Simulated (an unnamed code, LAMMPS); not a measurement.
# An extra electron or hole in a frame of liquid (Rb,Cs)F from 990 K (72 atoms), part 2 of 4

Aim: add and remove one electron in a frame of liquid (Rb,Cs)F from 990 K (72 atoms), with atoms held and relaxed, and read trapping energy and localisation.

unnamed code; Kohn-Sham DFT, revPBE, PAW (set soft_2), plane waves.

The cell: 18 Rb, 18 Cs and 36 F. The starting topology of bonds comes from the classical model. The ion parameters were fitted for water, not for melts. The Brillouin zone is sampled at Γ only, in a cell whose shortest periodic width is 13 Å. Spin–orbit coupling is left out.

So far. Step 2 (Single point at the start): The r.m.s. force at the start is 0.36 eV/Å. Step 3 (Relaxation): The relaxation converged after 19 steps, 7.48 eV below its start, with a largest force component of 0.043 eV/Å.

## 4. Single point at the relaxed geometry

The electronic structure is read at the final geometry, in a run of its own.

Contents of input.yaml:

```yaml
crystal:
  lattice:
    - [13.4964, 0.0, 0.0]
    - [0.0, 13.4964, 0.0]
    - [0.0, 0.0, 13.4964]
  atoms:
    - { symbol: Rb, position: [0.57518, 0.90993, 0.80807] }
    - { symbol: Rb, position: [0.28518, 0.67648, 0.48934] }
    - { symbol: Rb, position: [0.88559, 0.14823, 0.36126] }
    - { symbol: Rb, position: [0.62522, 0.54915, 0.18216] }
    - { symbol: Rb, position: [0.22283, 0.3531, 0.59151] }
    - { symbol: Rb, position: [0.2746, 0.11582, 0.4244] }
    [... 60 atom lines left out ...]
    - { symbol: F, position: [0.11108, 0.4473, 0.06187] }
    - { symbol: F, position: [0.93427, 0.63665, 0.86648] }
    - { symbol: F, position: [0.60477, 0.4098, 0.33033] }
    - { symbol: F, position: [0.68364, 0.50558, 0.64514] }
    - { symbol: F, position: [0.21521, 0.70713, 0.95144] }
    - { symbol: F, position: [0.75911, 0.69848, 0.09491] }
kpoints:
  mp_grid: { grid: [1, 1, 1] }
hamiltonian:
  xc: revpbe
scf:
  occupations: { method: fermi_dirac, width: 0.025 }
output:
  forces: true
  stress: true
  populations: true
  dos:
    method: { smearing: { sigma: 0.08 } }
    de: 0.1
    projected: { site_lists: { Cs: [Cs], F: [F], Rb: [Rb] } }
  eigenvalues: true
  write_density: true
  write_potential: true
  volumetric_format: npy
  elf: true
```

Started as:

```sh
> dft run input.yaml --threads 4 --pin off --max-ram 12288MiB --backend cpu --events-out ev --progress --plain --runs-dir out
```

Numbers of over 12 decimals in the logs are rounded to 6 here.

Output:

```text
[...]
Crystal: 72 atoms, lattice volume = 2458.407 Å³
Basis set: ecut = 420 eV, 47937 PW (Γ), exchange–correlation on 192×192×192 points (8 copies of the dense FFT grid, shifted against one another)
Bands: 360, of which v1, the nominal top of the filled ones, is band 288 counted from 1 (287 counted from 0)
Symmetry: 1 space group operations
[...]
k-points: 1
[...]
SCF iter   1: F=—  HF=-190336.388191 eV  |F-HF|=—  |Δ(HF+E_count)|=         —  Δρ=2.55e-3  dr2=1.88e-1  ethr=1.77e-3  ⟨swp⟩=7.0  Hψ=1640  notcnv=0  defer=53
[...]
SCF iter   9: F=-190336.355050 eV  HF=-190336.355050 eV  |F-HF|=3.66e-8  |Δ(HF+E_count)|=   6.00e-9  Δρ=1.88e-6  dr2=5.96e-8  ethr=1.74e-11  ⟨swp⟩=21.0  Hψ=3503  notcnv=0
SCF 1 converged in 9 iterations: F = -190336.355050 eV  dr2 = 5.96e-8
[...]
WARN: The input density's exchange-correlation potential varies sharply where the density is thin. Do not read a vacuum level from v_tot or v_xc, or from such a field of the output density. On a cell that repeats whose density bears no net charge and no dipole along the vacuum's axis use v_es (v_loc + v_h of the components); [...]
SCF converged after 9 iterations
Free energy (F): -190336.355050 eV
[...]
Internal energy: -190336.355050 eV  (E = F + TS)
E sigma→0 (E₀):  -190336.355050 eV
Fermi energy:    2.914363 eV
[...]
--- Forces (eV/Å), atoms counted from 1 ---
  atom   1  Rb     0.00644046     0.00606511    -0.00173367
  atom   2  Rb    -0.00529405    -0.00181150    -0.00379012
  atom   3  Rb    -0.00802973    -0.01740624     0.00225976
  atom   4  Rb    -0.00603538     0.01603120     0.03536585
  atom   5  Rb    -0.00260859     0.00439942     0.02597885
  atom   6  Rb     0.00689138     0.00886752    -0.02048472
  atom   7  Rb    -0.00066603     0.01094682    -0.01167573
  atom   8  Rb    -0.03158529    -0.01088344    -0.00018061
  atom   9  Rb    -0.00944844     0.02120612     0.01144216
  atom  10  Rb     0.00257846     0.02058087    -0.00445034
  atom  11  Rb     0.03899568     0.01105549    -0.00516194
  atom  12  Rb    -0.02142502    -0.02007805     0.00852494
  atom  13  Rb    -0.00921537    -0.00883280    -0.00464259
  atom  14  Rb     0.00048862     0.01255765    -0.00601926
[...]
atom  71  F     -0.00162578    -0.00028222    -0.00798629
  atom  72  F      0.01610503     0.00134972     0.00380311
  max |Σ_I F_I| component: 5.03e-5 eV/Å
--- Stress (GPa, compression-positive) ---
        0.287703      -0.049554       0.079916
       -0.049554       0.133938      -0.108994
        0.079916      -0.108994      -0.020876
  P = ⅓ Tr σ = 0.1336 GPa (1.336 kbar)
--- Band table (eV) ---
[...]
--- Löwdin populations: 72 sites ---
  site symbol       q [e]
     0     Rb      8.1267
     1     Rb      8.1268
     2     Rb      8.1161
[...]
71      F      7.8027
  spilling = 0.005976 (of n_electrons = 576.000000)
```

Run time: 33 s. Hardware: 4 threads of Intel Xeon at 2.80GHz (Skylake/Cascade Lake), shared host; peak memory 2.9 GiB.

The program notes that the exchange-correlation potential is rough where the density is thin.

Read from the output:

```yaml
free_energy: -190336.3550 eV
free_energy_per_atom: -2643.5605 eV/atom
scf_cycles: 9
pressure: 0.1336 GPa
r_m_s_force_component: 0.01232 eV/Å
longest_force: 0.04395 eV/Å
fermi_energy: 2.914 eV
spacing_of_highest_filled_and_lowest_empty_level: 4.409 eV
spilling_of_the_projection: 0.005976
```

Löwdin charges by element (they lack the spilled electrons, 0.048 e an atom on average):

```csv
element,coordination,atoms,mean charge (e),spread,least,most
Cs,all,18,0.923,0.0074,0.914,0.936
F,all,36,-0.803,0.0021,-0.808,-0.796
Rb,all,18,0.875,0.0072,0.855,0.886
```

States in the cell by windows of 1 eV, zero at the Fermi level; the larger projections on atomic orbitals stand beside the total:

```csv
from (eV),to (eV),total,F p,Cs p,Cs s,Rb s
-10,-9,0.7,0.0,0.0,0.0,0.0
-9,-8,68.3,1.3,65.9,0.3,0.2
-8,-7,39.8,0.8,38.6,0.1,0.1
-7,-4,0.0,0.0,0.0,0.0,0.0
-4,-3,5.2,5.0,0.0,0.0,0.1
-3,-2,210.8,202.2,2.2,1.0,1.1
-2,2,0.0,0.0,0.0,0.0,0.0
2,3,3.9,0.1,0.0,1.7,1.5
3,4,20.1,0.6,0.3,7.7,6.8
4,5,50.8,1.0,0.3,9.5,9.6
```

The curve was stored every 0.10 eV, coarse against its broadening of 0.08 eV, so these counts are rough.

Between -26 and -10 eV lie 216 more states.

The stored curve holds about 541 of the 576 electrons; the rest, give or take the few that broadening carries across the Fermi level, lie in deeper levels below its range.

The levels nearest the highest filled one (over half full), pooled over k-points and spins:

```csv
level less the highest filled one (eV),occupation
-0.126,2
-0.102,2
-0.0727,2
-0.0531,2
-0.0471,2
0,2
4.41,0
5.16,0
5.40,0
5.53,0
5.53,0
5.70,0
```

Valence density in the ac plane at fractional y = 0.707, with atoms of Rb and Cs and F within 0.2 Å of it. It is the smooth field of the valence electrons, not physical close to the nuclei.

Values in units of 1e0 e/Å³, 13 rows by 16 columns, each cell a mean:
```
0.1 0.0 0.7 7.0 1.0 0.0 0.0 0.2 2.4 0.6 0.1 0.1 0.1 0.0 0.1 0.2
0.0 0.0 0.1 0.6 0.2 0.5 0.4 0.3 4.1 1.0 0.1 0.4 0.2 0.0 0.2 0.2
0.0 0.0 0.0 0.0 0.3 1.7 1.7 0.2 0.1 0.0 0.0 0.1 0.1 0.0 0.1 0.2
0.1 0.1 0.1 0.0 0.1 0.6 0.6 0.1 0.0 0.0 0.0 0.0 0.0 0.0 0.4 0.6
0.1 2.8 3.3 0.1 0.0 0.0 0.2 0.8 0.2 0.1 0.7 0.5 0.0 0.0 0.1 0.1
0.1 1.6 1.9 0.2 0.4 0.2 0.6 5.0 0.7 0.4 1.8 1.6 0.1 0.0 0.0 0.0
0.1 0.1 0.0 0.5 1.9 1.1 0.1 0.2 0.1 0.1 0.5 0.4 0.1 0.1 0.0 0.0
0.1 0.0 0.0 0.1 0.6 0.3 0.0 0.0 0.0 0.0 0.0 0.0 0.1 0.2 0.1 0.0
0.1 0.3 0.1 0.0 0.0 0.0 0.0 0.0 0.0 0.1 0.0 0.0 0.1 0.1 0.0 0.0
0.2 1.9 0.8 0.0 0.0 0.0 0.0 0.0 0.1 0.3 0.1 0.0 0.1 0.1 0.0 0.0
0.1 0.2 0.1 0.0 0.0 0.0 0.0 0.0 0.0 0.0 0.0 0.1 0.2 0.0 0.1 0.2
0.8 0.1 0.0 0.1 0.1 0.0 0.0 0.0 0.0 0.0 0.1 1.8 5.6 0.3 0.5 0.8
0.8 0.1 0.1 0.4 0.1 0.0 0.0 0.0 0.0 0.0 0.0 0.4 1.0 0.1 0.5 0.8
```
Columns run along a (13.5 Å), rows up along c (13.5 Å). Atoms in or near the plane, at fractional coordinates: Rb at (0.36, 0.80), Rb at (0.67, 0.57), Cs at (0.98, 0.07), F at (0.53, 0.91), F at (0.12, 0.62), F at (0.22, 0.95), F at (0.76, 0.09).

ELF in the ac plane at fractional y = 0.707, with atoms of Rb and Cs and F within 0.2 Å of it. It is the smooth field of the valence electrons, not physical close to the nuclei.

Ten even steps from '0' (0.00) to '9' (0.88), each cell a mean:
```
65201588788520000357764100111000001356
00001588788400000488888302688630001110
20000257763125641278888304899961025654
10000001101599996126774104899840024553
00000000005994289501221001344210000110
30000000016998799610000000000000024665
61012210002588874100000000000000169999
20267764100011100122000132200000158997
02787886200000146776302799874100014542
03787885102310279888504985699500000000
00257741269973158888404984599400000000
32101102798898214665102899984012210013
77520004998899400110000245410256531026
77630002699997300000000000001356641015
22100000134543000000001000000012210001
00234320000000000001234420001221100000
14788752000000000012467641014776420000
26899863000000000013567751003676520000
02688741000000000001234310000011100000
31123200122210000000000000023321001565
98510001455410000000000000478885116999
69960001233200000000122101697786139953
59960000000000000000011100488885049831
99720156764200000011100000123431038999
```
Columns run along a (13.5 Å), rows up along c (13.5 Å). Atoms in or near the plane, at fractional coordinates: Rb at (0.36, 0.80), Rb at (0.67, 0.57), Cs at (0.98, 0.07), F at (0.53, 0.91), F at (0.12, 0.62), F at (0.22, 0.95), F at (0.76, 0.09).

The highest filled and lowest empty levels differ by 4.41 eV (at Γ alone); a semilocal functional tends to put such gaps too low. In a disordered cell it changes from sample to sample and from frame to frame. Mean Löwdin charges: Cs +0.92, F -0.80, Rb +0.87 e (they miss 0.60 % of the electrons, so they add up to more than the cell's charge). The largest share in the top eV of filled states is F p (97 % of the projected weight), and in the lowest eV of empty states Cs s (51 % of the projected weight).

## 5. An extra electron, atoms held

The electron count changes by one with the atoms held: a vertical process, on a uniform background, with spin and a narrow Fermi–Dirac smearing. Its energy against the neutral cell hangs on the program's zero of potential.

Contents of input.yaml:

```yaml
crystal:
  lattice:
    - [13.4964, 0.0, 0.0]
    - [0.0, 13.4964, 0.0]
    - [0.0, 0.0, 13.4964]
  atoms:
    [... the 72 atom lines of step 4 ...]
total_charge: -1
kpoints:
  mp_grid: { grid: [1, 1, 1] }
hamiltonian:
  xc: revpbe
scf:
  occupations: { method: fermi_dirac, width: 0.01 }
  lower_state_search: "off"
output:
  forces: true
  stress: true
  populations: intrinsic
  dos:
    method: { smearing: { sigma: 0.15 } }
    de: 0.1
    projected: { site_lists: { Cs: [Cs], F: [F], Rb: [Rb] } }
  eigenvalues: true
  write_density: true
  write_potential: true
  volumetric_format: npy
magnetization:
  spin_polarized: true
  initial_magnetization: 1
```

Output:

```text
[...]
Crystal: 72 atoms, lattice volume = 2458.407 Å³
Basis set: ecut = 420 eV, 47937 PW (Γ), exchange–correlation on 192×192×192 points (8 copies of the dense FFT grid, shifted against one another)
Bands: 361, of which v1, the nominal top of the filled ones, is band 289 counted from 1 (288 counted from 0)
Symmetry: 1 space group operations
[...]
k-points: 1
[...]
Starting moments: Σ|m| = 1 μB on 72 of 72 sites
[...]
SCF iter   1: F=—  HF=-190460.998772 eV  |F-HF|=—  |Δ(HF+E_count)|=         —  Δρ=8.94e-2 (↑8.94e-2 ↓8.89e-2)  dr2=7.20e2  dr2_m=6.36e-3  M=1.000 μB ∫|m|=1.009 μB  β_m=1.00  ethr=3.10e-3  ⟨swp⟩=9.0  Hψ=3722  notcnv=0  defer=35
[...]
spin=Collinear: Resta preconditioning applied to the charge; magnetization (m = ρ↑ − ρ↓) channel mixes plain (no charge-response kernel on spin).
SCF iter   2: F=—  HF=-190336.969232 eV  |F-HF|=—  |Δ(HF+E_count)|=         —  Δρ=1.39e-2 (↑1.37e-2 ↓1.39e-2)  dr2=2.61e1  dr2_m=3.50e-3  M=0.968 μB ∫|m|=0.990 μB  β_m=0.30  ethr=3.10e-3  ⟨swp⟩=4.0  Hψ=1608  notcnv=0  defer=132
[...]
SCF iter   7: F=—  HF=-190331.184352 eV  |F-HF|=—  |Δ(HF+E_count)|=   8.64e-2  Δρ=4.37e-4 (↑4.37e-4 ↓4.28e-4)  dr2=2.00e-2  dr2_m=2.23e-4  M=0.917 μB ∫|m|=0.927 μB  β_m=0.30  ethr=1.63e-5  ⟨swp⟩=4.5  Hψ=1203  notcnv=0  defer=132
[...]
spin-set hold released at iteration 7 (site moments contracting): the magnetisation degrees of freedom join the quasi-Newton model from the next iteration; the mixer history was flushed
SCF iter   8: F=—  HF=-190331.199908 eV  |F-HF|=—  |Δ(HF+E_count)|=   1.56e-2  Δρ=3.34e-4 (↑3.34e-4 ↓3.25e-4)  dr2=1.39e-2  dr2_m=1.24e-4  M=0.900 μB ∫|m|=0.910 μB  β_m=0.65  ethr=3.47e-6  ⟨swp⟩=3.0  Hψ=616  notcnv=0  defer=132
[...]
SCF iter  22: F=-190331.242267 eV  HF=-190331.242267 eV  |F-HF|=4.95e-10  |Δ(HF+E_count)|=   1.11e-8  Δρ=2.43e-7 (↑2.43e-7 ↓1.36e-7)  dr2=1.12e-8  dr2_m=5.74e-10  M=0.512 μB ∫|m|=0.518 μB  ethr=2.43e-12  ⟨swp⟩=5.5  Hψ=3943  notcnv=0
SCF 1 converged in 22 iterations: F = -190331.242267 eV  dr2 = 1.12e-8
[...]
SCF converged after 22 iterations
Magnetization: 0.5118 μB (288.7559 up, 288.2441 down)
Absolute magnetization: 0.5186 μB (∫|ρ↑−ρ↓|, with the PAW one-centre terms)
[...]
Per-site moments (μB) at R_I (Å): [(0.000443131, 1.176413), (0.000629076, 1.114397), (0.000942053, 1.138411), (0.000999406, 1.138107), (0.000522617, 1.148811), [...]
Free energy (F): -190331.242267 eV
[...]
Internal energy: -190331.231151 eV  (E = F + TS)
E sigma→0 (E₀):  -190331.236709 eV
Entropy (-TS):   -0.011115 eV (-0.154 meV/atom)
Fermi energy:    5.090527 eV
[...]
--- Forces (eV/Å), atoms counted from 1 ---
  atom   1  Rb     0.01637745     0.00485767    -0.00627519
  atom   2  Rb    -0.02280316    -0.02015421    -0.03300563
  atom   3  Rb    -0.00716469     0.04431722    -0.01530500
  atom   4  Rb     0.05829602    -0.00832034     0.07688587
  atom   5  Rb    -0.02940799     0.02562302    -0.00240187
  atom   6  Rb    -0.01451680     0.01579527    -0.03315855
  atom   7  Rb     0.06471404     0.01483291    -0.08569989
  atom   8  Rb    -0.02211268     0.00181914    -0.00481073
  atom   9  Rb    -0.02702546    -0.01367899     0.03954503
  atom  10  Rb     0.00808196     0.01619792     0.02797781
  atom  11  Rb     0.02387037     0.02707181     0.01492334
  atom  12  Rb    -0.03043973    -0.02459528     0.04790689
  atom  13  Rb     0.00110397     0.00913160    -0.00372286
  atom  14  Rb     0.02587068     0.00461672    -0.02688213
[...]
atom  71  F      0.00590822     0.01436074    -0.03301397
  atom  72  F     -0.00482926     0.03599887    -0.04173529
  max |Σ_I F_I| component: 6.03e-6 eV/Å
--- Stress (GPa, compression-positive) ---
        0.174994      -0.044556       0.078860
       -0.044556       0.024970      -0.100167
        0.078860      -0.100167      -0.139558
  P = ⅓ Tr σ = 0.0201 GPa (0.201 kbar)
--- Band table (eV) ---
[...]
--- intrinsic populations: 72 sites ---
  site symbol       q [e]    m [muB]
     0     Rb      8.1427     0.0057
     1     Rb      8.1467     0.0086
     2     Rb      8.1621     0.0240
[...]
71      F      7.8970     0.0012
  spilling = 0.000000 (of n_electrons = 577.000000)
```

It took 2.1 min on 4 threads; peak memory 4.7 GiB.

An extra electron, atoms held: the energy stands 5.11 eV above that of the reference, with a moment of 0.51 μB. An odd electron should give 1 μB; this run ended with the carrier shared between both spins.

The levels nearest the highest filled one (over half full), pooled over k-points and spins:

```csv
level less the highest filled one (eV),occupation
-4.42,1
-4.37,1
-4.36,1
0,0.756
0.0226,0.244
0.670,0
0.838,0
0.998,0
```

## 6. An extra electron, atoms relaxed

The atoms now respond to the charge; the energy gained comes from screening by the atoms, from trapping if the charge localises, and from any strain left in the reference.

input.yaml, the sections that differ from step 5:

```yaml
output:
  forces: true
relax:
  f_tol: 0.05
  max_steps: 90
# crystal, total_charge, kpoints, hamiltonian, scf, magnetization: as in step 5
```

Output:

```text
[...]
Crystal: 72 atoms, lattice volume = 2458.407 Å³
Basis set: ecut = 420 eV, 47937 PW (Γ), exchange–correlation on 192×192×192 points (8 copies of the dense FFT grid, shifted against one another)
Bands: 361, of which v1, the nominal top of the filled ones, is band 289 counted from 1 (288 counted from 0)
Symmetry: 1 space group operations
[...]
k-points: 1
[...]
Starting moments: Σ|m| = 1 μB on 72 of 72 sites
[...]
SCF iter   1: F=—  HF=-190460.998773 eV  |F-HF|=—  |Δ(HF+E_count)|=         —  Δρ=8.94e-2 (↑8.94e-2 ↓8.89e-2)  dr2=7.20e2  dr2_m=6.36e-3  M=1.000 μB ∫|m|=1.009 μB  β_m=1.00  ethr=3.10e-3  ⟨swp⟩=9.0  Hψ=3722  notcnv=0  defer=35
[...]
SCF iter   2: F=—  HF=-190336.969253 eV  |F-HF|=—  |Δ(HF+E_count)|=         —  Δρ=1.39e-2 (↑1.37e-2 ↓1.39e-2)  dr2=2.61e1  dr2_m=3.50e-3  M=0.968 μB ∫|m|=0.990 μB  β_m=0.30  ethr=3.10e-3  ⟨swp⟩=4.0  Hψ=1608  notcnv=0  defer=132
[...]
SCF iter   7: F=—  HF=-190331.184335 eV  |F-HF|=—  |Δ(HF+E_count)|=   8.65e-2  Δρ=4.37e-4 (↑4.37e-4 ↓4.28e-4)  dr2=2.00e-2  dr2_m=2.23e-4  M=0.917 μB ∫|m|=0.927 μB  β_m=0.30  ethr=1.63e-5  ⟨swp⟩=4.5  Hψ=1203  notcnv=0  defer=132
[...]
SCF iter   9: F=—  HF=-190331.246428 eV  |F-HF|=—  |Δ(HF+E_count)|=   4.63e-2  Δρ=3.62e-4 (↑3.62e-4 ↓3.25e-4)  dr2=1.29e-3  dr2_m=2.56e-3  M=-0.154 μB ∫|m|=0.176 μB  β_m=0.82  ethr=2.41e-6  ⟨swp⟩=5.0  Hψ=1072  notcnv=0  defer=132
[...]
SCF iter  15: F=-190331.242262 eV  HF=-190331.242264 eV  |F-HF|=2.41e-6  |Δ(HF+E_count)|=   7.72e-6  Δρ=5.72e-6 (↑5.72e-6 ↓5.53e-6)  dr2=3.01e-6  dr2_m=3.70e-7  M=0.506 μB ∫|m|=0.513 μB  β_m=0.91  ethr=2.39e-9  ⟨swp⟩=1.0  Hψ=1832  notcnv=0
SCF iter  16: F=-190331.242264 eV  HF=-190331.242267 eV  |F-HF|=3.02e-6  |Δ(HF+E_count)|=   2.78e-6  Δρ=5.60e-6 (↑5.34e-6 ↓5.60e-6)  dr2=2.36e-6  dr2_m=6.06e-8  M=0.512 μB ∫|m|=0.519 μB  ethr=5.22e-10  ⟨swp⟩=1.0  Hψ=1865  notcnv=0
SCF 1 converged in 16 iterations: F = -190331.242264 eV  dr2 = 2.36e-6
[...]
relax step   1: F+E_penalty+E_count = -190331.24226403 eV  Δ(F+E_penalty+E_count) = +0.000e0 eV  max|allowed force component| = 9.248e-2 eV/Å  Δτ_max = 0.0000 Å  (16 SCF iters, dr2 threshold 6.25e-5 eV, accepted)
[... from here on, the SCF cycles and remarks between the steps are left out ...]
relax step   2: F+E_penalty+E_count = -190331.33726620 eV  Δ(F+E_penalty+E_count) = -9.500e-2 eV  max|allowed force component| = 1.800e-1 eV/Å  Δτ_max = 0.1382 Å  (13 SCF iters, accepted)
relax step   3: F+E_penalty+E_count = -190331.40463394 eV  Δ(F+E_penalty+E_count) = -6.737e-2 eV  max|allowed force component| = 6.692e-2 eV/Å  Δτ_max = 0.0885 Å  (10 SCF iters, accepted)
relax step   4: F+E_penalty+E_count = -190331.48997462 eV  Δ(F+E_penalty+E_count) = -8.534e-2 eV  max|allowed force component| = 4.575e-2 eV/Å  Δτ_max = 0.2000 Å  (11 SCF iters, accepted)
relax step   5: F+E_penalty+E_count = -190331.52167450 eV  Δ(F+E_penalty+E_count) = -3.170e-2 eV  max|allowed force component| = 1.373e-1 eV/Å  Δτ_max = 0.1949 Å  (11 SCF iters, accepted)
relax step   6: F+E_penalty+E_count = -190331.58530685 eV  Δ(F+E_penalty+E_count) = -6.363e-2 eV  max|allowed force component| = 5.532e-2 eV/Å  Δτ_max = 0.2000 Å  (8 SCF iters, dr2 threshold 8.81e-6 eV, accepted)
relax step   7: F+E_penalty+E_count = -190331.62823464 eV  Δ(F+E_penalty+E_count) = -4.293e-2 eV  max|allowed force component| = 5.712e-2 eV/Å  Δτ_max = 0.1946 Å  (11 SCF iters, accepted)
relax step   8: F+E_penalty+E_count = -190331.66204581 eV  Δ(F+E_penalty+E_count) = -3.381e-2 eV  max|allowed force component| = 6.376e-2 eV/Å  Δτ_max = 0.1969 Å  (11 SCF iters, accepted)
relax step   9: F+E_penalty+E_count = -190331.68897038 eV  Δ(F+E_penalty+E_count) = -2.692e-2 eV  max|allowed force component| = 5.015e-2 eV/Å  Δτ_max = 0.1911 Å  (8 SCF iters, dr2 threshold 4.06e-6 eV, accepted)
relax step  10: F+E_penalty+E_count = -190331.71132986 eV  Δ(F+E_penalty+E_count) = -2.236e-2 eV  max|allowed force component| = 5.376e-2 eV/Å  Δτ_max = 0.1947 Å  (11 SCF iters, accepted)
relax step  11: F+E_penalty+E_count = -190331.72611738 eV  Δ(F+E_penalty+E_count) = -1.479e-2 eV  max|allowed force component| = 3.970e-2 eV/Å  Δτ_max = 0.1980 Å  (11 SCF iters, accepted)
relax step  12: F+E_penalty+E_count = -190331.73481025 eV  Δ(F+E_penalty+E_count) = -8.693e-3 eV  max|allowed force component| = 2.801e-2 eV/Å  Δτ_max = 0.0637 Å  (10 SCF iters, accepted)
SCF converged after 10 iterations
Magnetization: 1.0000 μB (289.0000 up, 288.0000 down)
Absolute magnetization: 1.0062 μB (∫|ρ↑−ρ↓|, with the PAW one-centre terms)
[...]
Per-site moments (μB) at R_I (Å): [(0.000115932, 1.167829), (0.000287075, 1.132120), (0.00410754, 1.155725), (0.00527659, 1.121630), (0.000229278, 1.165027), [...]
Free energy (F): -190331.734810 eV
[...]
Internal energy: -190331.734810 eV  (E = F + TS)
E sigma→0 (E₀):  -190331.734810 eV
Entropy (-TS):   -0.000000 eV (-0.000 meV/atom)
Fermi energy:    4.692200 eV
[...]
Σ components = -190331.734810   (vs F -190331.734810, Δ=0.00e0)
--- Forces (eV/Å), atoms counted from 1 ---
  atom   1  Rb    -0.00207338     0.00499777    -0.00633558
  atom   2  Rb    -0.00445804     0.00998140     0.00165046
  atom   3  Rb     0.00123081     0.00240664     0.00078641
  atom   4  Rb     0.01929552     0.01692219    -0.00657272
[...]
atom  72  F     -0.00756982    -0.00574630     0.00595200
  max |Σ_I F_I| component: 5.17e-5 eV/Å
--- Relaxed structure (12 steps of the walk, 12 accepted, 0 SCFs on fresh bases) ---
  F+E_penalty+E_count = -190331.73481025 eV   max|allowed force component| = 2.801e-2 eV/Å
  atoms:
    - { symbol: Rb, position: [0.567584, 0.905369, 0.808280] }
    - { symbol: Rb, position: [0.289350, 0.675277, 0.474633] }
    - { symbol: Rb, position: [0.879514, 0.153693, 0.359775] }
    - { symbol: Rb, position: [0.608849, 0.583753, 0.226464] }
[...]
- { symbol: F, position: [0.753356, 0.721838, 0.099259] }
```

The job ended after 8.9 min (4 threads; peak memory 4.7 GiB).

The relaxation converged after 12 steps, 0.493 eV below its start, with a largest force component of 0.028 eV/Å.

An extra electron, atoms relaxed: the energy stands 4.62 eV above that of the reference, with a moment of 1.00 μB.

(Part 2 of 4 ends here.)

[Logs are printed without paths, hosts, clocks, repeated set-up lines and the standing remarks that a program may print on its own settings, such as how far it seeks lower states.]

[Hosts, paths, dates, database ids (printed as entryN), source tags and the programs' standing remarks are cut or masked in the printed files.]
